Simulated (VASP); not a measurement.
# Work function of Tl(0001) from the bulk Fermi level carried onto a slab's vacuum level

The work function of a crystal face sets its photoemission threshold and enters the estimate of contact barriers. For the (0001) face of hexagonal close-packed thallium, a slab calculation supplies the vacuum level, but its Fermi level belongs to a film less than 2 nm thick. The Fermi level wanted is that of the bulk crystal, which comes from a separate run. All the values below are computed.

| quantity | symbol | value | unit | origin |
| --- | --- | --- | --- | --- |
| Fermi level of the bulk crystal, on that run's own zero | $E_b$ | 4.391 | eV | computed [1] |
| vacuum level above the upper face, on the slab's zero | $V_{vac}$ | 5.175 | eV | computed [1] |
| Fermi level of the slab | $E_s$ | 1.514 | eV | computed [1] |
| distance between the slab's outer atomic planes | $t$ | 18.88 | Å | computed [1] |
| electrostatic potential at the core of Tl in the bulk | $C_{b,Tl}$ | −40.5740 | eV | computed [1] |
| the same at the Tl atom nearest the middle of the slab | $C_{s,Tl}$ | −43.4678 | eV | computed [1] |
| core potential at the outermost atom, Tl | $C_{s,out}$ | −43.6442 | eV | computed [1] |
| core potential at the Tl atom of the next layer outwards | $C_{s,next}$ | −43.4536 | eV | computed [1] |

[1] Computed: VASP 6.6.1, plane waves and PAW, Kohn-Sham DFT, PBEsol.

## Student's solution (contains a mistake)

The work function is the energy needed to lift an electron from the Fermi level to the vacuum level. Only the slab has a vacuum, so I take $V_{vac}$ from there. The slab's Fermi level is that of a film, so I take the bulk value $E_b$ instead:

$$\Phi = V_{vac}-E_b = 5.175\ \text{eV}-4.391\ \text{eV} = 0.784\ \text{eV}$$

## Tutor's comment: two energies on two zeros

The choice of levels is right, but the subtraction is not allowed. A periodic calculation fixes the potential only up to a constant, commonly chosen so that the mean electrostatic potential of the cell vanishes. A cell that is partly vacuum has a different mean from one filled with metal, so $V_{vac}$ and $E_b$ are counted from different zeros.

The data give a warning. The Fermi levels of slab and bulk, as printed, lie almost 3 eV apart, far too much for the effect of confinement in a metal film of this thickness. The result itself is also suspect, since no clean elemental metal has so low a work function, not even the alkali metals.

A decisive test is to change the vacuum thickness. Let the potential of the slab, measured from the vacuum level and averaged over planes parallel to the surface, integrate to $-W$ across a cell of height $L$. If the cell mean is set to zero, then $V_{vac}=W/L$. Doubling $L$ by adding vacuum halves $V_{vac}$ and leaves $E_b$ untouched, and the student's work function turns negative. A property of the surface cannot depend on the empty space in the cell.

## The core potential as a common marker

Deep inside a sufficiently thick slab the charge density is that of the bulk. In a metal no field survives there, so the slab and bulk potentials differ only by a constant $\delta$. The electrostatic potential at an atomic core is a local marker of that constant:

$$\delta = C_{slab}-C_{bulk},\qquad \Phi = V_{vac}-(E_b+\delta)$$

The approximation is that the atom nearest the middle of the slab already has bulk surroundings. The size of a core potential has no meaning of its own here; only the difference between two atoms treated with the same data set is used.

## The working redone

The shift between the two zeros, read at the middle atom, is

$$\delta_{Tl}=C_{s,Tl}-C_{b,Tl}=-43.4678\ \text{eV}+40.5740\ \text{eV}=-2.894\ \text{eV}$$

With only one element present, this is also the mean shift $\bar\delta$. The bulk Fermi level on the slab's zero is

$$E_b'=E_b+\bar\delta=4.391\ \text{eV}-2.894\ \text{eV}=1.497\ \text{eV}$$

and the work function follows:

$$\Phi=V_{vac}-E_b'=5.175\ \text{eV}-1.497\ \text{eV}=3.678\ \text{eV}$$

If vacuum is now added, $V_{vac}$ and $C_{s,Tl}$ move together and their difference stays fixed.

## Has the middle of the slab settled?

Every input enters $\Phi$ with a factor of plus or minus one, so an error in the marker passes in full into the result. The next layer outwards gives a measure of it:

$$\Delta C=C_{s,next}-C_{s,Tl}=-43.4536\ \text{eV}+43.4678\ \text{eV}=0.014\ \text{eV}$$

Reading the shift at that layer would lower $\Phi$ by this amount. The outermost atom is a much worse marker. Its core potential lies 0.176 eV below that of the middle atom, and using it would raise $\Phi$ by as much.

## Against the slab's own Fermi level

The direct reading takes both levels from the slab run:

$$\Phi_{dir}=V_{vac}-E_s=5.175\ \text{eV}-1.514\ \text{eV}=3.661\ \text{eV}$$

The two routes differ by the distance between the Fermi levels, now on one zero:

$$\Delta_q=E_s-E_b'=1.514\ \text{eV}-1.497\ \text{eV}=0.017\ \text{eV}$$

| quantity | this estimate | held against | unit | estimate less reference |
| --- | --- | --- | --- | --- |
| work function by the bulk reference; reference: the slab's own Fermi level | 3.678 | 3.661 (a) | eV | +0.017 |

(a) Full calculation, as in [1].

This is agreement. The bulk reference gives the higher value, but the excess is about as large as the unsettled part of the marker. The two runs also use different k meshes, which matters at a few hundredths of an electronvolt, and different plane-wave cutoffs. The difference therefore cannot be read as a confinement effect of the film.

The direct value is not exact either. In a metal film the Fermi level swings with thickness as subbands cross it, and one thickness does not show where in such a swing this slab lies. The bulk reference removes that swing from the Fermi level and should converge sooner, once the middle layers are bulk-like; a series of thicknesses would be needed to demonstrate it for thallium.

Both routes share $V_{vac}$ and the PBEsol functional, so their agreement tests the alignment and not the work function of a real thallium surface. Functionals of this kind commonly miss measured work functions by one to a few tenths of an electronvolt. Spin–orbit coupling, strong in the 6p states of thallium, is not examined here. The computed answer is best quoted as 3.7 eV.

## Rule of thumb

Carry the bulk Fermi level to the slab with the core potential of the middle atom, and trust the alignment no further than the change in core potential to the next layer, with a few hundredths of an electronvolt added if the settings of the two runs differ.

The rule holds for clean metal slabs whose interior has the bulk structure. A small change between neighbouring layers is necessary but not sufficient, because a uniformly strained interior can look settled and still not be the bulk crystal. In an insulating slab with a field across it, no single constant joins the two potentials, and the rule fails.

Wall times in the study that this comes from, which may hold more runs than are used here (VASP, PBEsol, Tl), all on 4 MPI ranks of AMD EPYC 9R45 (Zen 5), shared host:

| run | atoms | k-mesh | cutoff | wall time |
| --- | --- | --- | --- | --- |
| cell relaxation | 2 | 13×13×7 | 420 eV | 14 s |
| relaxation of atoms | 8 | 12×12×1 | 320 eV | 50 s |
| SCF | 8 | 12×12×1 | 320 eV | 13 s |
